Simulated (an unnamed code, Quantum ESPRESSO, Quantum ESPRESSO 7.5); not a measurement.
# STM maps of honeycomb BAs, 1 layer

Aim: filled- and empty-state images of honeycomb BAs, 1 layer in the Tersoff-Hamann picture.

Main program and level: Quantum ESPRESSO 7.5; plane-wave DFT, PBE, GBRV ultrasoft pseudopotentials (geometry and cross-check by the unnamed code with PAW datasets; geometry under PBE).

## (1) Starting point

The cell holds 2 atoms: 1 As and 1 B. Cell: a = 3.390 Å, b = 3.390 Å, c = 16.000 Å, α = 90.0°, β = 90.0°, γ = 120.0°. It derives from BAs. Vacuum lies along c.

As a file:

```cif
data_structure
_symmetry_space_group_name_H-M 'P 1'
_symmetry_Int_Tables_number 1
_cell_length_a 3.3900
_cell_length_b 3.3900
_cell_length_c 16.0000
_cell_angle_alpha 90.000
_cell_angle_beta 90.000
_cell_angle_gamma 120.000
_cell_volume 159.24
loop_
_atom_site_label
_atom_site_type_symbol
_atom_site_fract_x
_atom_site_fract_y
_atom_site_fract_z
_atom_site_occupancy
As1 As 0.66667 0.33333 0.50000 1
B2 B 0.33333 0.66667 0.50000 1
```

This sheet is a model structure: its symmetry is held, and its stability is not tested here.

## (2) Geometry from the unnamed code

The geometry comes first, from a plane-wave PAW code, so that the later runs on this slab share one structure.

input.yaml reads:

```yaml
crystal:
  lattice:
    - [3.39, 0.0, 0.0]
    - [-1.695, 2.9358261188, 0.0]
    - [0.0, 0.0, 16.0]
  atoms:
    - { symbol: As, position: [0.6666666667, 0.3333333333, 0.5] }
    - { symbol: B, position: [0.3333333333, 0.6666666667, 0.5] }
kpoints:
  mp_grid: { grid: [12, 12, 1] }
hamiltonian:
  xc: pbe
scf:
  occupations: { method: fermi_dirac, width: 0.05 }
  convergence: { dr2_threshold: 1.0e-08 }
relax:
  f_tol: 0.02
output:
  write_potential: true
  write_density: true
  volumetric_format: npy
```

Command:

```
$ dft run input.yaml --threads 2 --pin off --max-ram 4096MiB --backend cpu --events-out ev --progress --plain --runs-dir out
```

Numbers of over 12 decimals in the logs are rounded to 6 here.

What it wrote:

```text
Engine: dft, aarch64-unknown-linux-gnu
Pseudopotentials: kind: paw
Pseudopotential: As, paw, valence charge 15, recommended cutoff 420 eV (normal), As.paw
Pseudopotential: B, paw, valence charge 3, recommended cutoff 420 eV (normal), B.paw
Functional definition: PBE
  parameter kappa = 0.804
  parameter beta = 0.066725
  exchange = pbe_x(kappa = kappa, mu = beta*pi^2/3)
  correlation = pbe_c(beta = beta)
Crystal: 2 atoms, lattice volume = 159.239 Å³
Basis set: ecut = 420 eV, 3149 PW (Γ), exchange–correlation on 48×48×216 points (8 copies of the dense FFT grid, shifted against one another)
Bands: 13, of which v1, the nominal top of the filled ones, is band 9 counted from 1 (8 counted from 0)
Symmetry: 12 space group operations
Space group: P-6m2 (ITA 187), of the structure as read, at distance tolerance 5.4e-5 Å
k-points: 19 of 144 (time reversal used)
Non-local potential: As, projectors of the file, l = 0: 2, l = 1: 2, l = 2: 3, l = 3: 1
Non-local potential: B, projectors of the file, l = 0: 2, l = 1: 2, l = 2: 1
PAW form: soft (Blöchl's): semilocal exchange-correlation on the pseudo side does not see the compensation charge
PAW one-centre angular grid: As, 590 points (default); XC on 64 Gauss nodes
PAW one-centre angular grid: B, 110 points (default); XC on 64 Gauss nodes
Initial density: superposition of atomic densities (neutral atoms: chi_scale 0, normalization atom), corrected by the library's trained network
Initial wavefunctions: pseudopotential atomic-orbital guess
Functional: x = pbe(κ = 0.804, μ = 0.219515), c = pbe(β = 0.066725)
SCF iter   1: F=—  HF=-5011.340225 eV  |F-HF|=—  |Δ(HF+E_count)|=         —  Δρ=1.32e-3  dr2=2.76e-3  ethr=1.77e-3  ⟨swp⟩=6.3  Hψ=1533  notcnv=0
preconditioner: auto → none  [insulator: Δε(μ)=0.729 eV  Ē_g=10.916 eV  σ=0.050 eV  W_gap=1.00  n_scr=8 (ndim 8)  ℏωp=8.3 eV  f_vac=0.734  D(μ)=0.00/eV (n_scr^D=0)  ε∞_Penn≈1.6]
SCF iter   2: F=—  HF=-5011.342283 eV  |F-HF|=—  |Δ(HF+E_count)|=   2.06e-3  Δρ=4.97e-4  dr2=3.46e-4  ethr=1.53e-5  ⟨swp⟩=2.0  Hψ=528  notcnv=0
SCF iter   3: F=—  HF=-5011.342869 eV  |F-HF|=—  |Δ(HF+E_count)|=   5.86e-4  Δρ=2.55e-4  dr2=8.31e-5  ethr=1.92e-6  ⟨swp⟩=2.0  Hψ=379  notcnv=0
SCF iter   4: F=—  HF=-5011.343045 eV  |F-HF|=—  |Δ(HF+E_count)|=   1.76e-4  Δρ=2.32e-5  dr2=6.76e-7  ethr=4.62e-7  ⟨swp⟩=2.0  Hψ=391  notcnv=0
SCF iter   5: F=—  HF=-5011.343046 eV  |F-HF|=—  |Δ(HF+E_count)|=   9.11e-7  Δρ=1.02e-5  dr2=8.08e-8  ethr=3.75e-9  ⟨swp⟩=2.0  Hψ=419  notcnv=0
SCF iter   6: F=-5011.343046 eV  HF=-5011.343046 eV  |F-HF|=2.15e-9  |Δ(HF+E_count)|=   1.15e-7  Δρ=1.60e-6  dr2=4.15e-9  ethr=5.56e-11  ⟨swp⟩=8.9  Hψ=1374  notcnv=0
SCF 1 converged in 6 iterations: F = -5011.343046 eV  dr2 = 4.15e-9
  greatest PAW one-centre occupation: 0.999 electrons in one spin orbital (limit 2), on the As atom at site 0 (counted from 0), in its partial waves of l = 2
relax step   1: F+E_penalty+E_count = -5011.34304615 eV  Δ(F+E_penalty+E_count) = +0.000e0 eV  max|allowed force component| = 7.459e-17 eV/Å  Δτ_max = 0.0000 Å  (6 SCF iters, accepted)
NSCF: frozen V_eff on 19 k-points
the band table was solved once a step of the walk had ended and its energy, with any forces and stress, was formed, with the checks that follow a solve (2285 applications of the Hamiltonian). They found nothing against the state; the energy, forces and stress were not computed again (output.eigenvalues in the input reference)
SCF converged after 6 iterations
Free energy (F): -5011.343046 eV
Harris-Foulkes:  -5011.343046 eV  (|F-HF|=2.15e-9)
Internal energy: -5011.343034 eV  (E = F + TS)
E sigma→0 (E₀):  -5011.343040 eV
Entropy (-TS):   -0.000012 eV (-0.006 meV/atom)
Fermi energy:    -1.845792 eV
--- Per-component energies (eV) ---
  E_band       = -443.435547
  E_kinetic    = 149.078513
  E_local      = -7986.047150  (includes V_loc(G=0)·N_el)
  E_nonlocal   = -657.578180
  E_hartree    = 3969.542597
  E_xc         = -109.616121
  E_vxc        = -115.121401  (∫ρ·V_xc dr)
  E_paw        = -1915.173176  (= ΣΔE_a)
  E_vpaw       = 227.148447  (= ΣTr[D̂ρ^β])
  E_aug_tail   = 0.000005  (compensation charges beyond the density's cutoff)
  E_ewald      = 1538.450478
  E_smearing   = -0.000012  (= −TS)
  E_closure    = 0.000000  (closes the sum)
  Σ components = -5011.343046   (vs F -5011.343046, Δ=0.00e0)
--- Forces (eV/Å), atoms counted from 1 ---
  atom   1  As     0.00000000    -0.00000000     0.00000000
  atom   2  B     -0.00000000     0.00000000     0.00000000
  max |Σ_I F_I| component: 1.47e-16 eV/Å
--- Band table (eV; the first three rows and the last of 19) ---
  k-point 0: bands = [... 5 lower, -16.0197, -6.1217, -3.7644, -3.7644, 1.3630, 1.5281, 2.5088, 2.5753]
  k-point 1: bands = [... 5 lower, -15.9242, -6.0135, -4.3992, -3.9725, 1.5065, 1.6819, 2.6245, 2.8218]
  k-point 2: bands = [... 5 lower, -15.6411, -5.7740, -5.6920, -4.4554, 1.3913, 1.9044, 2.9575, 3.4756]
  k-point 18: bands = [... 5 lower, -13.1520, -10.1034, -8.1845, -2.2267, -1.4649, 4.1954, 4.3504, 6.2368]
--- Relaxed structure (1 steps of the walk, 1 accepted, 0 SCFs on fresh bases) ---
  F+E_penalty+E_count = -5011.34304615 eV   max|allowed force component| = 7.459e-17 eV/Å
  atoms:
    - { symbol: As, position: [0.666667, 0.333333, 0.5] }
    - { symbol: B, position: [0.333333, 0.666667, 0.5] }
```

Run time: 2.4 s. Hardware: 2 threads of Arm Neoverse V2, shared host; peak memory 0.36 GiB.

The forces vanish from the start, and no atom moves.

This step gave:

```
free energy         : -5011.3430 eV
Fermi energy        : -1.846 eV
gap by band count   : 0.7618 eV
symmetry operations : 12
```

## (3) Ground state

Both faces are alike, so no dipole correction is needed.

Level of this step: plane-wave DFT, PBE, GBRV ultrasoft pseudopotentials (Quantum ESPRESSO 7.5).

scf.in reads:

```
&control
  prefix = 'scf'
  outdir = './out'
  pseudo_dir = './pseudo'
  calculation = 'scf'
  tprnfor = .true.
/
&system
  ibrav = 0
  nat = 2
  ntyp = 2
  ecutwfc = 40
  ecutrho = 200
  occupations = 'smearing'
  smearing = 'gaussian'
  degauss = 0.01
/
&electrons
  conv_thr = 1e-07
  mixing_beta = 0.4
  electron_maxstep = 120
  mixing_mode = 'local-TF'
/
ATOMIC_SPECIES
  As  74.9216  as_pbe_v1.uspp.F.UPF
  B   10.8100  b_pbe_v1.4.uspp.F.UPF
CELL_PARAMETERS angstrom
  3.38999999998311 0.00000000000000 0.00000000000000
  -1.69499999999156 2.93582611881462 0.00000000000000
  0.00000000000000 0.00000000000000 16.00000000000000
ATOMIC_POSITIONS crystal
  As  0.666666666667 0.333333333333 0.500000000000
  B   0.333333333333 0.666666666667 0.500000000000
K_POINTS automatic
  12 12 1 0 0 0
```

Command:

```
$ OMP_NUM_THREADS=1 mpirun -n 2 pw.x -nk 2 -in scf.in > scf.out
```

What it wrote:

```text
Program PWSCF v.7.5 starts
[citation notice left out]

     Parallel version (MPI & OpenMP), running on       2 processor cores
     Number of MPI processes:                 2
     Threads/MPI process:                     1

     MPI processes distributed on     1 nodes
[...]
Current dimensions of program PWSCF are:
     Max number of different atomic species (ntypx) = 10
     Max number of k-points (npk) =  40000
     Max angular momentum in pseudopotentials (lmaxx) =  4
     Message from routine setup:
     using ibrav=0 with symmetry is DISCOURAGED, use correct ibrav instead

     K-points division:     npool     =       2
     Subspace diagonalization in iterative solution of the eigenvalue problem:
     a serial algorithm will be used

     G-vector sticks info
     --------------------
     sticks:   dense  smooth     PW     G-vecs:    dense   smooth      PW
     Sum         559     451    139                51323    36679    6169

     Using Slab Decomposition

     bravais-lattice index     =            0
     lattice parameter (alat)  =       6.4062  a.u.
     unit-cell volume          =    1074.5994 (a.u.)^3
     number of atoms/cell      =            2
     number of atomic types    =            2
     number of electrons       =         8.00
     number of Kohn-Sham states=            8
     kinetic-energy cutoff     =      40.0000  Ry
     charge density cutoff     =     200.0000  Ry
     scf convergence threshold =      1.0E-07
     mixing beta               =       0.4000
     number of iterations used =            8  local-TF  mixing
     Exchange-correlation=  SLA  PW   PBX  PBC
                           (   1   4   3   4   0   0   0)

     celldm(1)=   6.406172  celldm(2)=   0.000000  celldm(3)=   0.000000
     celldm(4)=   0.000000  celldm(5)=   0.000000  celldm(6)=   0.000000

     crystal axes: (cart. coord. in units of alat)
               a(1) = (   1.000000   0.000000   0.000000 )
               a(2) = (  -0.500000   0.866025   0.000000 )
               a(3) = (   0.000000   0.000000   4.719764 )

     reciprocal axes: (cart. coord. in units 2 pi/alat)
               b(1) = (  1.000000  0.577350 -0.000000 )
               b(2) = (  0.000000  1.154701  0.000000 )
               b(3) = (  0.000000 -0.000000  0.211875 )

     PseudoPot. # 1 for As read from file:
     ./pseudo/as_pbe_v1.uspp.F.UPF
     Pseudo is Ultrasoft + core correction, Zval =  5.0
     Generated by new atomic code, or converted to UPF format
     Using radial grid of  875 points,  6 beta functions with:
                l(1) =   0
                l(2) =   0
                l(3) =   1
                l(4) =   1
                l(5) =   2
                l(6) =   2
     Q(r) pseudized with  8 coefficients,  rinner =    1.300   1.300   1.300
                                                       1.300   1.300

     PseudoPot. # 2 for B  read from file:
     ./pseudo/b_pbe_v1.4.uspp.F.UPF
     Pseudo is Ultrasoft + core correction, Zval =  3.0
     Generated by new atomic code, or converted to UPF format
     Using radial grid of  781 points,  4 beta functions with:
                l(1) =   0
                l(2) =   0
                l(3) =   1
                l(4) =   1
     Q(r) pseudized with  8 coefficients,  rinner =    1.100   1.100   1.100

     atomic species   valence    mass     pseudopotential
     As                5.00    74.92160     As( 1.00)
     B                 3.00    10.81000     B ( 1.00)

     12 Sym. Ops. (no inversion) found

   Cartesian axes

     site n.     atom                  positions (alat units)
         1        As     tau(   1) = (   0.5000000   0.2886751   2.3598820  )
         2        B      tau(   2) = (  -0.0000000   0.5773503   2.3598820  )

     number of k points=    19  Gaussian smearing, width (Ry)=  0.0100
                       cart. coord. in units 2pi/alat
        k(    1) = (   0.0000000   0.0000000   0.0000000), wk =   0.0138889
        k(    2) = (   0.0000000   0.0962250   0.0000000), wk =   0.0833333
        k(    3) = (   0.0000000   0.1924501   0.0000000), wk =   0.0833333
        k(    4) = (   0.0000000   0.2886751   0.0000000), wk =   0.0833333
        k(    5) = (   0.0000000   0.3849002   0.0000000), wk =   0.0833333
        k(    6) = (   0.0000000   0.4811252   0.0000000), wk =   0.0833333
        k(    7) = (   0.0000000  -0.5773503   0.0000000), wk =   0.0416667
        k(    8) = (   0.0833333   0.1443376   0.0000000), wk =   0.0833333
        k(    9) = (   0.0833333   0.2405626   0.0000000), wk =   0.1666667
        k(   10) = (   0.0833333   0.3367877   0.0000000), wk =   0.1666667
[...]
k(   19) = (   0.3333333   0.5773503   0.0000000), wk =   0.0277778

     Dense  grid:    51323 G-vectors     FFT dimensions: (  30,  30, 144)

     Smooth grid:    36679 G-vectors     FFT dimensions: (  25,  25, 125)

     Initial potential from superposition of free atoms

     starting charge       7.9995, renormalised to       8.0000

     negative rho (up, down):  7.059E-05 0.000E+00
     Starting wfcs are    8 randomized atomic wfcs

     Self-consistent Calculation

     iteration #  1     ecut=    40.00 Ry     beta= 0.40
     Davidson diagonalization with overlap
     ethr =  1.00E-02,  avg # of iterations =  5.4

     negative rho (up, down):  4.732E-08 0.000E+00

     total energy              =     -46.61922497 Ry
     estimated scf accuracy    <       0.16123271 Ry

     iteration #  2     ecut=    40.00 Ry     beta= 0.40
[...]
total energy              =     -46.60936301 Ry
     estimated scf accuracy    <       0.05178914 Ry

     iteration #  3     ecut=    40.00 Ry     beta= 0.40
[...]
total energy              =     -46.60995628 Ry
     estimated scf accuracy    <       0.01075645 Ry

     iteration #  4     ecut=    40.00 Ry     beta= 0.40
[...]
total energy              =     -46.60969025 Ry
     estimated scf accuracy    <       0.00250749 Ry

     iteration #  5     ecut=    40.00 Ry     beta= 0.40
[...]
total energy              =     -46.60949774 Ry
     estimated scf accuracy    <       0.00288523 Ry

     iteration #  6     ecut=    40.00 Ry     beta= 0.40
[...]
negative rho (up, down):  7.727E-05 0.000E+00

[...]
total energy              =     -46.61017917 Ry
     estimated scf accuracy    <       0.00064186 Ry

     iteration #  7     ecut=    40.00 Ry     beta= 0.40
[...]
negative rho (up, down):  1.592E-03 0.000E+00

[...]
total energy              =     -46.60970544 Ry
     estimated scf accuracy    <       0.00119379 Ry

     iteration #  8     ecut=    40.00 Ry     beta= 0.40
[...]
negative rho (up, down):  8.169E-04 0.000E+00

[...]
total energy              =     -46.61002758 Ry
     estimated scf accuracy    <       0.00026955 Ry

     iteration #  9     ecut=    40.00 Ry     beta= 0.40
[...]
negative rho (up, down):  5.850E-04 0.000E+00

[...]
total energy              =     -46.61007808 Ry
     estimated scf accuracy    <       0.00001040 Ry

     iteration # 10     ecut=    40.00 Ry     beta= 0.40
[...]
c_bands:  2 eigenvalues not converged
     c_bands:  1 eigenvalues not converged
     c_bands:  1 eigenvalues not converged
[...]
negative rho (up, down):  1.902E-04 0.000E+00

[...]
total energy              =     -46.61008194 Ry
     estimated scf accuracy    <       0.00000831 Ry

     iteration # 11     ecut=    40.00 Ry     beta= 0.40
[...]
c_bands:  2 eigenvalues not converged
[...]
negative rho (up, down):  1.681E-04 0.000E+00

[...]
total energy              =     -46.61008170 Ry
     estimated scf accuracy    <       0.00000210 Ry

     iteration # 12     ecut=    40.00 Ry     beta= 0.40
[...]
c_bands:  1 eigenvalues not converged
[...]
negative rho (up, down):  1.707E-04 0.000E+00

[...]
End of self-consistent calculation

          k = 0.0000 0.0000 0.0000 (  4621 PWs)   bands (ev):

   -16.4487  -6.5439  -4.2096  -4.2096   0.9581   1.1288   2.1434   2.1434

          k = 0.0000 0.0962 0.0000 (  4599 PWs)   bands (ev):

   -16.3531  -6.4358  -4.8413  -4.4168   1.0904   1.2728   2.2024   2.4078

          k = 0.0000 0.1925 0.0000 (  4623 PWs)   bands (ev):

   -16.0695  -6.2126  -6.1146  -4.8974   0.9718   1.4807   2.5378   2.9362

          k = 0.0000 0.2887 0.0000 (  4621 PWs)   bands (ev):

   -15.6113  -7.7489  -5.5911  -5.4257   0.5297   2.0450   2.0599   3.1794

          k = 0.0000 0.3849 0.0000 (  4603 PWs)   bands (ev):

   -15.0145  -9.1934  -5.8636  -4.8949   0.1471   0.6496   2.8693   3.9733

          k = 0.0000 0.4811 0.0000 (  4576 PWs)   bands (ev):

   -14.3899 -10.3500  -6.1451  -4.1217  -0.5918  -0.0992   3.8867   4.9768

[...]
the Fermi energy is    -2.2630 ev

!    total energy              =     -46.61008227 Ry
     estimated scf accuracy    <          4.8E-09 Ry
     smearing contrib. (-TS)   =      -0.00000007 Ry
     internal energy E=F+TS    =     -46.61008220 Ry

     The total energy is F=E-TS. E is the sum of the following terms:
     one-electron contribution =     -81.73134104 Ry
     hartree contribution      =      42.16130804 Ry
     xc contribution           =     -34.47200007 Ry
     ewald contribution        =      27.43195088 Ry

     convergence has been achieved in  12 iterations

     negative rho (up, down):  1.707E-04 0.000E+00

     Forces acting on atoms (cartesian axes, Ry/au):

     atom    1 type  1   force =     0.00000000    0.00000000    0.00000000
     atom    2 type  2   force =     0.00000000    0.00000000    0.00000000

     Total force =     0.000000     Total SCF correction =     0.000000

[...]
=------------------------------------------------------------------------------=
   JOB DONE.
=------------------------------------------------------------------------------=
```

This step gave:

* free energy: -634.1625 eV
* Fermi energy: -2.263 eV

## (4) Electrostatic potential

The electrostatic potential (plot_num = 11) is written and averaged over planes.

pot.in reads:

```
&inputpp
  prefix = 'scf'
  outdir = './out'
  filplot = 'pot.dat'
  plot_num = 11
/
```

Command:

```
$ OMP_NUM_THREADS=1 mpirun -n 2 pp.x -in pot.in > pot.out
```

What it wrote:

```text
[banner, memory and clock lines left out]
Program POST-PROC v.7.5 starts

          URL

     ./out/scf.save/

     IMPORTANT: XC functional enforced from input :
     Exchange-correlation= PBE
                           (   1   4   3   4   0   0   0)
     Any further DFT definition will be discarded
     Please, verify this is what you really want

     negative rho (up, down):  1.707E-04 0.000E+00

     Calling punch_plot, plot_num =  11
     Writing data to file  pot.dat
     Message from routine chdens:
     namelist plot not found or invalid, exiting
```

This step gave:

| Property | Result |
| --- | --- |
| slope of the potential above | 5.43e-5 eV/Å |
| upper vacuum line continued to the top atoms, over the Fermi level | 4.530 eV |
| slope of the potential below | -1.45e-5 eV/Å |
| lower vacuum line continued to the bottom atoms, over the Fermi level | 4.530 eV |
| vacuum level at the upper face over a Fermi level inside the gap | 4.530 eV |
| vacuum level at the lower face over a Fermi level inside the gap | 4.530 eV |

Electrostatic potential energy of an electron; zero at the Fermi level, which the smearing puts inside the gap. The potential energy, planar mean by z:

```csv
z (Å),"potential energy, planar mean (eV)"
0.0,4.53
0.5,4.53
1.0,4.53
1.5,4.53
2.0,4.53
2.5,4.53
3.0,4.53
3.5,4.53
4.0,4.53
4.5,4.53
5.0,4.52
5.5,4.48
6.0,4.32
6.5,3.60
7.0,0.710
7.5,0.0103
8.0,20.7
8.5,0.0103
9.0,0.710
9.5,3.60
10.0,4.32
10.5,4.48
11.0,4.52
11.5,4.53
12.0,4.53
12.5,4.53
13.0,4.53
13.5,4.53
14.0,4.53
14.5,4.53
15.0,4.53
15.5,4.53
```

The vacuum is flat to 0.1 meV/Å, so its level is well defined. Inside the slab the curve depends on the local part of the pseudopotentials; only the vacuum level has a meaning of its own.

[end of part 1 of 3]

[Logs are printed without paths, hosts, clocks, repeated set-up lines and the standing remarks that a program may print on its own settings, such as how far it seeks lower states.]

[Hosts, paths, dates, database ids (printed as entryN), source tags and the programs' standing remarks are cut or masked in the printed files.]

[Maps of the electrostatic potential energy from the unnamed code leave out the sawtooth potential of an applied field or a dipole correction, so their vacuum need not be flat; planar profiles and work functions include it.]
